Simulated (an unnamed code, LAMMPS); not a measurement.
# Ionic liquid BMIM+ FSI- at 450 K (204 atoms): a short ab initio trajectory, part 3 of 3

Aim: follow ionic liquid BMIM+ FSI- at 450 K (204 atoms) for a short time with forces from DFT, then look at structure and electrons in the last frame.

unnamed code; Kohn-Sham DFT, PBE+D3(BJ), PAW (set soft_2), plane waves.

The cell: 48 C, 18 N, 90 H, 12 S, 24 O and 12 F. The network of contacts between molecules at the start is that of the classical potential that made the cell. The density was typed from a rule of thumb and may lie off the real one at this temperature. The Brillouin zone is sampled at Γ only, in a cell whose shortest periodic width is 13 Å.

So far, density (g/cm³): step 5 (structure statistics late in the run) 1.35.

**6. Single point at the last frame**

The last frame is solved once more, with the analyses that the dynamics left out.

The input, input.yaml:

```yaml
crystal:
  lattice:
    - [13.29799, 0.0, 0.0]
    - [0.0, 13.29799, 0.0]
    - [0.0, 0.0, 13.29799]
  atoms:
    - { symbol: C, position: [0.62515, 0.13597, 0.91263] }
    - { symbol: C, position: [0.51099, 0.14623, 0.92559] }
    - { symbol: C, position: [0.45869, 0.04641, 0.96834] }
    - { symbol: C, position: [0.3482, 0.05658, 0.99822] }
    - { symbol: "N", position: [0.27019, 0.09147, 0.92964] }
    - { symbol: C, position: [0.22147, 0.01643, 0.87465] }
    - { symbol: C, position: [0.12933, 0.06176, 0.8467] }
    - { symbol: "N", position: [0.12264, 0.15718, 0.88931] }
    - { symbol: C, position: [0.049, 0.23364, 0.86051] }
    - { symbol: C, position: [0.21, 0.17179, 0.93854] }
    - { symbol: H, position: [0.65382, 0.09244, 0.97699] }
    - { symbol: H, position: [0.6382, 0.09138, 0.84043] }
    - { symbol: H, position: [0.65374, 0.21205, 0.91242] }
    - { symbol: H, position: [0.4686, 0.16553, 0.85554] }
    - { symbol: H, position: [0.49897, 0.21333, 0.97549] }
    - { symbol: H, position: [0.51008, 0.0216, 0.02797] }
    - { symbol: H, position: [0.46284, 0.98379, 0.91241] }
    - { symbol: H, position: [0.314, 0.98729, 0.0258] }
    - { symbol: H, position: [0.34313, 0.10662, 0.06373] }
    - { symbol: H, position: [0.25991, 0.9474, 0.86134] }
    - { symbol: H, position: [0.06, 0.04379, 0.81044] }
    - { symbol: H, position: [0.06561, 0.26841, 0.78602] }
    - { symbol: H, position: [0.97648, 0.19925, 0.86042] }
    - { symbol: H, position: [0.04536, 0.29573, 0.91528] }
    - { symbol: H, position: [0.23463, 0.24286, 0.97033] }
    - { symbol: C, position: [0.31046, 0.8847, 0.232] }
    - { symbol: C, position: [0.41105, 0.93269, 0.25331] }
    - { symbol: C, position: [0.50489, 0.86417, 0.25759] }
    - { symbol: C, position: [0.57558, 0.90396, 0.33525] }
    - { symbol: "N", position: [0.6236, 0.99487, 0.30462] }
    - { symbol: C, position: [0.70392, 0.00652, 0.24395] }
    - { symbol: C, position: [0.7255, 0.10888, 0.2309] }
    [... 166 atom lines left out ...]
    - { symbol: O, position: [0.58018, 0.64006, 0.26411] }
    - { symbol: F, position: [0.7529, 0.60316, 0.24317] }
    - { symbol: S, position: [0.62411, 0.63242, 0.04191] }
    - { symbol: O, position: [0.69211, 0.71426, 0.06949] }
    - { symbol: O, position: [0.5193, 0.63841, 0.01207] }
    - { symbol: F, position: [0.66489, 0.59225, 0.93469] }
kpoints:
  mp_grid: { grid: [1, 1, 1] }
hamiltonian:
  xc: pbe
  dispersion: d3bj
scf:
  occupations: { method: gaussian, width: 0.025 }
output:
  forces: true
  stress: true
  populations: true
  dos:
    method: { smearing: { sigma: 0.1 } }
    de: 0.1
    projected: { site_lists: { C: [C], F: [F], H: [H], "N": ["N"], O: [O] } }
  eigenvalues: true
  write_density: true
  write_potential: true
  volumetric_format: npy
```

Run with:

```sh
> dft run input.yaml --threads 4 --pin off --max-ram 8192MiB --backend cpu --events-out ev --progress --plain --runs-dir out
```

Numbers of over 12 decimals in the logs are rounded to 6 here.

The log of the run:

```text
[...]
Crystal: 204 atoms, lattice volume = 2351.571 Å³
Basis set: ecut = 420 eV, 45961 PW (Γ), exchange–correlation on 180×180×180 points (8 copies of the dense FFT grid, shifted against one another)
Bands: 540, of which v1, the nominal top of the filled ones, is band 336 counted from 1 (335 counted from 0)
Symmetry: 1 space group operations
[...]
k-points: 1
[...]
SCF iter   1: F=—  HF=-54519.305696 eV  |F-HF|=—  |Δ(HF+E_count)|=         —  Δρ=6.05e-3  dr2=1.97e0  ethr=1.77e-3  ⟨swp⟩=6.0  Hψ=2615  notcnv=0  defer=60
[...]
SCF iter  11: F=-54518.580914 eV  HF=-54518.580914 eV  |F-HF|=4.95e-9  |Δ(HF+E_count)|=   1.52e-8  Δρ=1.49e-6  dr2=5.70e-8  ethr=1.49e-11  ⟨swp⟩=20.0  Hψ=4850  notcnv=0
SCF 1 converged in 11 iterations: F = -54518.580914 eV  dr2 = 5.70e-8
[...]
WARN: The input density's exchange-correlation potential varies sharply where the density is thin. Do not read a vacuum level from v_tot or v_xc, or from such a field of the output density. On a cell that repeats whose density bears no net charge and no dipole along the vacuum's axis use v_es (v_loc + v_h of the components); [...]
SCF converged after 11 iterations
Free energy (F): -54518.580914 eV
[...]
Internal energy: -54518.580914 eV  (E = F + TS)
E sigma→0 (E₀):  -54518.580914 eV
Fermi energy:    1.670541 eV
[...]
--- Forces (eV/Å), atoms counted from 1 ---
  atom   1  C     -1.28302247    -1.31548004    -1.01396896
  atom   2  C     -1.48146254    -0.27467250     0.26523015
  atom   3  C      0.55605776     0.73847400    -1.72188373
  atom   4  C      0.55390940     0.71115104     2.24589102
  atom   5  N     -0.45849330    -0.95103533    -0.72118887
  atom   6  C     -2.40893679     2.92012035    -0.71789891
  atom   7  C      0.71807831    -0.41082626     0.42376950
  atom   8  N      2.05308060    -0.55437801    -0.33205635
  atom   9  C      0.43082152     1.00693314    -0.01612229
  atom  10  C      0.35766544     1.05616662     0.12016934
  atom  11  H      0.21812054     0.24935409    -0.21359148
  atom  12  H      0.28856072     0.89270050     1.15925641
  atom  13  H      0.73555667     0.13703545    -0.26610218
  atom  14  H      0.63620975    -0.00751736     0.18917179
[...]
atom 203  O     -0.01903603     1.43910317     0.44385965
  atom 204  F      0.92037558    -0.24900943     0.16329113
  max |Σ_I F_I| component: 1.29e-4 eV/Å
--- Stress (GPa, compression-positive) ---
        0.812387      -0.088624       0.825492
       -0.088624       0.567274      -0.308474
        0.825492      -0.308474       0.574027
  P = ⅓ Tr σ = 0.6512 GPa (6.512 kbar)
--- Band table (eV) ---
[...]
--- Löwdin populations: 204 sites ---
  site symbol       q [e]
     0      C      4.4352
     1      C      4.2609
     2      C      4.2745
[...]
203      F      7.4087
  spilling = 0.016816 (of n_electrons = 672.000000)
```

Elapsed: 52 s, on 4 threads of Arm Neoverse V2, shared host; peak memory 3.5 GiB.

The program notes that the exchange-correlation potential is rough where the density is thin.

The run gave:

| Item | Value |
| --- | --- |
| free energy | -54518.5809 eV |
| free energy per atom | -267.2479 eV/atom |
| SCF cycles | 11 |
| pressure | 0.6512 GPa |
| r.m.s. force component | 1.091 eV/Å |
| longest force | 6.712 eV/Å |
| Fermi energy | 1.671 eV |
| gap (highest filled to lowest empty level) | 2.68 eV |
| spilling of the projection | 0.01682 |

Neighbours are counted within 1.34 Å (H-C), 1.85 Å (C-C), 1.79 Å (C-N), 1.93 Å (O-S), 2.08 Å (N-S), 1.98 Å (F-S), the cutoffs taken from the dynamics.

Length of the force by element and coordination:

| element | coordination | atoms | mean length of the force (eV/Å) | spread | least | most |
| --- | --- | --- | --- | --- | --- | --- |
| C | all | 48 | 2.19 | 1.21 | 0.332 | 6.71 |
| C | 3 | 18 | 2.26 | 1.47 | 0.929 | 6.71 |
| C | 4 | 30 | 2.14 | 1.01 | 0.332 | 5.17 |
| F | all | 12 | 1.25 | 0.622 | 0.360 | 2.34 |
| H | all | 90 | 1.02 | 0.429 | 0.187 | 2.04 |
| N | all | 18 | 2.38 | 1.20 | 0.483 | 4.97 |
| N | 2 | 6 | 1.50 | 0.735 | 0.483 | 2.96 |
| N | 3 | 12 | 2.82 | 1.14 | 1.28 | 4.97 |
| O | all | 24 | 1.47 | 0.639 | 0.53 | 2.87 |
| S | all | 12 | 2.74 | 1.14 | 0.789 | 4.86 |

Löwdin charges by element and coordination (they lack the spilled electrons, 0.055 e an atom on average):

| element | coordination | atoms | mean charge (e) | spread | least | most |
| --- | --- | --- | --- | --- | --- | --- |
| C | all | 48 | -0.195 | 0.166 | -0.489 | 0.130 |
| C | 3 | 18 | -0.0118 | 0.0687 | -0.0747 | 0.130 |
| C | 4 | 30 | -0.305 | 0.0941 | -0.489 | -0.156 |
| F | all | 12 | -0.400 | 0.0263 | -0.468 | -0.370 |
| H | all | 90 | 0.209 | 0.0294 | 0.119 | 0.256 |
| N | all | 18 | -0.239 | 0.422 | -0.864 | 0.0776 |
| N | 2 | 6 | -0.835 | 0.0251 | -0.864 | -0.783 |
| N | 3 | 12 | 0.0588 | 0.0144 | 0.0275 | 0.0776 |
| O | all | 24 | -0.731 | 0.0266 | -0.780 | -0.678 |
| S | all | 12 | 2.37 | 0.0452 | 2.30 | 2.44 |

Density of states as counts of states in windows of 1 eV (from the Fermi level), total and the larger projections:

| from (eV) | to (eV) | total | C p | O p | H s | N p | F p | C s |
| --- | --- | --- | --- | --- | --- | --- | --- | --- |
| -18 | -17 | 2.0 | 0.0 | 0.0 | 0.0 | 0.1 | 0.0 | 0.0 |
| -17 | -16 | 14.7 | 1.4 | 0.0 | 2.0 | 3.3 | 0.0 | 7.5 |
| -16 | -15 | 17.0 | 1.1 | 0.0 | 2.9 | 3.7 | 0.0 | 8.9 |
| -15 | -14 | 10.8 | 1.1 | 0.0 | 2.3 | 1.8 | 0.0 | 5.1 |
| -14 | -13 | 17.2 | 1.2 | 0.4 | 1.6 | 3.2 | 1.5 | 3.4 |
| -13 | -12 | 21.0 | 5.5 | 0.1 | 3.1 | 5.0 | 0.4 | 4.9 |
| -12 | -11 | 21.0 | 5.1 | 0.5 | 3.1 | 1.9 | 3.1 | 3.8 |
| -11 | -10 | 22.7 | 5.7 | 0.7 | 4.3 | 1.3 | 3.3 | 3.6 |
| -10 | -9 | 28.8 | 6.0 | 2.5 | 3.3 | 4.2 | 4.6 | 2.1 |
| -9 | -8 | 52.4 | 14.3 | 8.7 | 5.5 | 8.6 | 4.6 | 1.1 |
| -8 | -7 | 64.4 | 23.9 | 7.9 | 9.1 | 6.7 | 8.4 | 0.9 |
| -7 | -6 | 60.7 | 19.5 | 8.2 | 7.9 | 3.7 | 16.9 | 0.3 |
| -6 | -5 | 58.3 | 16.9 | 13.0 | 7.5 | 3.0 | 13.8 | 0.3 |
| -5 | -4 | 62.9 | 18.1 | 23.0 | 8.1 | 6.2 | 4.0 | 0.3 |
| -4 | -3 | 66.5 | 16.9 | 28.1 | 7.1 | 8.9 | 3.0 | 0.2 |
| -3 | -2 | 38.6 | 10.9 | 17.7 | 2.7 | 4.9 | 1.2 | 0.1 |
| -2 | -1 | 7.0 | 0.0 | 3.7 | 0.0 | 2.9 | 0.1 | 0.0 |
| -1 | 1 | 0.0 | 0.0 | 0.0 | 0.0 | 0.0 | 0.0 | 0.0 |
| 1 | 2 | 7.0 | 3.7 | 0.0 | 0.4 | 2.3 | 0.0 | 0.1 |
| 2 | 3 | 20.2 | 10.4 | 1.0 | 1.0 | 3.2 | 0.5 | 0.3 |
| 3 | 4 | 25.5 | 2.8 | 2.6 | 3.9 | 1.4 | 1.1 | 1.5 |
| 4 | 5 | 47.6 | 5.4 | 3.6 | 8.5 | 1.7 | 1.0 | 3.2 |

Between -26 and -18 eV lie 83 more states.

Not all projections were asked for or kept, so they needn't add up to the total.

The levels nearest the highest filled one (over half full), pooled over k-points and spins:

| level less the highest filled one (eV) | occupation |
| --- | --- |
| -0.870 | 2 |
| -0.749 | 2 |
| -0.674 | 2 |
| -0.578 | 2 |
| -0.249 | 2 |
| 0 | 2 |
| 2.68 | 0 |
| 2.95 | 0 |
| 3.14 | 0 |
| 3.34 | 0 |
| 3.55 | 0 |
| 3.66 | 0 |

Electrostatic potential energy in the bc plane at fractional x = 0.020, with atoms of C and H and S and N and F and O within 0.2 Å of it. With pseudopotentials it is smooth inside the atoms' cores, unlike the true potential.

Ten even steps from '0' (-37 eV) to '9' (7 eV), each cell a mean:
```
99999999999899999999999999999997304889
99999998877569999999999998999997204999
99999986214689999999999998899999878999
98899987213899999999999999999999999999
98789998877899999999999999999999999999
99999999998999995379999999999999999999
99999999999999863279999999999999999999
99999999999998600068999999999999999999
52488886579998731378999999999889999999
10055320159999987889999999999999999998
86672001589999999999999999999999999999
99985225899999999999999999999888999999
99872027999999999878999988866768999999
87760008999999999988999864411489999867
34466579999999999999998864422589998100
55578999999999999999996336777899999312
88778999999999999999985102478899999988
99757999999999999988988630178999999999
99989999999999999987999875689999999999
99999999989888899999999988999999999999
99999999988865689999999999999878888899
89999999999851149999999999998413422577
89999999999961049999999999999753000067
99999999999997789999999999999985000278
```
Columns run along b (13.3 Å; values clipped at the 3rd and 97th percentile), rows up along c (13.3 Å). Atoms in or near the plane, at fractional coordinates: C at (0.42, 0.67), H at (0.44, 0.74), S at (0.88, 0.04), N at (0.13, 0.44), F at (0.03, 0.60), O at (0.95, 0.37).

Valence density in the bc plane at fractional x = 0.020, with atoms of C and H and S and N and F and O within 0.2 Å of it. It is the smooth field of the valence electrons, not physical close to the nuclei.

Ten steps, logarithmic in the rise over the least value, from '0' (-0.01 × 1e0 e/Å³) to '9' (9.01 × 1e0 e/Å³), each cell a mean:
```
10000000112221100000000000000124776421
11000112334431000000000011100125786311
11111134665531000000000012210013454211
12211124665321000000000011110001111001
12211012344310011110000000000000000000
01100000122111134531000000000000000000
00000000001012356642100000000000000000
23211112221123566653100000000110000001
68743245653112455543100000000111000013
89854467763111233321100000000000000014
56544556542100111111000000000000000012
12235554321000011221000011111221000001
12346764210000001232101233444442101111
43457774200000001121111345666542112455
65445543100000000000012455665431024798
54332211000000000000124665444321014787
33454210000000000011235676543210001343
13565210000000111123223466542110000000
02343101111011221233211345421100000000
00010012343222221111101123211111100000
11000012443345532100000011112454322122
32100001122357763100000000024676544444
43100000001357863100000000013566544554
22100000000135542100000000001234555543
```
Columns run along b (13.3 Å), rows up along c (13.3 Å). Atoms in or near the plane, at fractional coordinates: C at (0.42, 0.67), H at (0.44, 0.74), S at (0.88, 0.04), N at (0.13, 0.44), F at (0.03, 0.60), O at (0.95, 0.37).

Mean Löwdin charges: C -0.19, F -0.40, H +0.21, N -0.24, O -0.73, S +2.37 e (they miss 1.7 % of the electrons, so they add up to more than the cell's charge). The largest share in the top eV of filled states is O p (55 % of the projected weight), and in the lowest eV of empty states C p (58 % of the projected weight).

Local excerpt of 13 atoms (numbers count through the whole input) about C60, which bears the longest force; x, y, z are measured from there.

| atom | x | y | z | distance (Å) | bonds | Löwdin charge (e) | Fx | Fy | Fz (eV/Å) |
| --- | --- | --- | --- | --- | --- | --- | --- | --- | --- |
| C60 | 0.00 | 0.00 | 0.00 | 0.00 | 3 | 0.13 | 0.34 | -3.22 | -5.88 |
| H75 | -0.20 | -0.24 | -1.07 | 1.12 | 1 | 0.25 | -0.10 | 0.18 | 0.98 |
| N58 | -0.55 | 0.92 | 0.65 | 1.26 | 3 | 0.07 | -0.31 | 2.42 | 3.89 |
| N55 | 0.92 | -0.65 | 0.66 | 1.30 | 3 | 0.03 | 2.82 | -2.44 | 0.91 |
| C57 | 0.10 | 0.87 | 1.93 | 2.12 | 3 | -0.07 | -1.90 | 3.27 | 0.66 |
| C56 | 1.02 | -0.07 | 1.91 | 2.17 | 3 | -0.07 | -0.14 | -0.85 | -0.82 |
| C59 | -1.56 | 1.84 | 0.16 | 2.42 | 4 | -0.34 | -0.71 | -0.70 | -0.41 |
| C54 | 1.69 | -1.85 | 0.07 | 2.50 | 4 | -0.18 | -0.19 | 0.72 | -0.79 |
| H69 | 0.91 | -2.30 | -0.53 | 2.53 | 1 | 0.22 | 0.02 | -0.29 | -0.37 |
| H73 | -2.34 | 1.25 | -0.38 | 2.68 | 1 | 0.23 | 0.46 | 0.39 | 0.38 |
| H72 | -1.11 | 2.51 | -0.59 | 2.80 | 1 | 0.22 | -0.20 | 0.24 | 0.59 |
| O163 | -0.06 | 1.65 | -2.37 | 2.89 | 1 | -0.72 | -0.16 | -0.47 | 0.71 |
| H71 | -0.03 | 1.65 | 2.70 | 3.16 | 1 | 0.21 | -0.36 | -0.47 | -0.64 |

The column of bonds counts only the pairs H-C within 1.34 Å, C-C within 1.85 Å, C-N within 1.79 Å, O-S within 1.93 Å, N-S within 2.08 Å, F-S within 1.98 Å; other neighbours, such as metal atoms beside each other in a compound, aren't counted, and periodic images can show an atom twice.

**7. Summary of results**

| Item | Value |
| --- | --- |
| mean temperature, second half | 492.2 K |
| temperature swing, second half | 14.64 K |
| free energy per atom | -267.2479 eV/atom |
| pressure | 0.6512 GPa |
| r.m.s. force component | 1.091 eV/Å |
| gap (highest filled to lowest empty level) | 2.68 eV |
| wall time of the 3 DFT runs | 32 min |

**Reading.** Over the second half of 55 fs the temperature averages 492 K with swings of 15 K r.m.s. The run spans 0.06 ps, too short for its means to be equilibrium values. With the cutoffs above, 62 % of C atoms have 4, all F atoms have 1, all H atoms have 1 and 67 % of N atoms have 3 bonded neighbours. Between filled and empty levels lie 2.68 eV (at Γ alone); a semilocal functional tends to put such gaps too low. In a disordered cell it changes from sample to sample and from frame to frame.

Caveats: The network of contacts between molecules at the start is that of the classical potential that made the cell; DFT moved the atoms only locally, and no bond changed. The pressure of a single frame lacks the kinetic term, about 0.59 GPa here.

[Logs are printed without paths, hosts, clocks, repeated set-up lines and the standing remarks that a program may print on its own settings, such as how far it seeks lower states.]

[Hosts, paths, dates, database ids (printed as entryN), source tags and the programs' standing remarks are cut or masked in the printed files.]
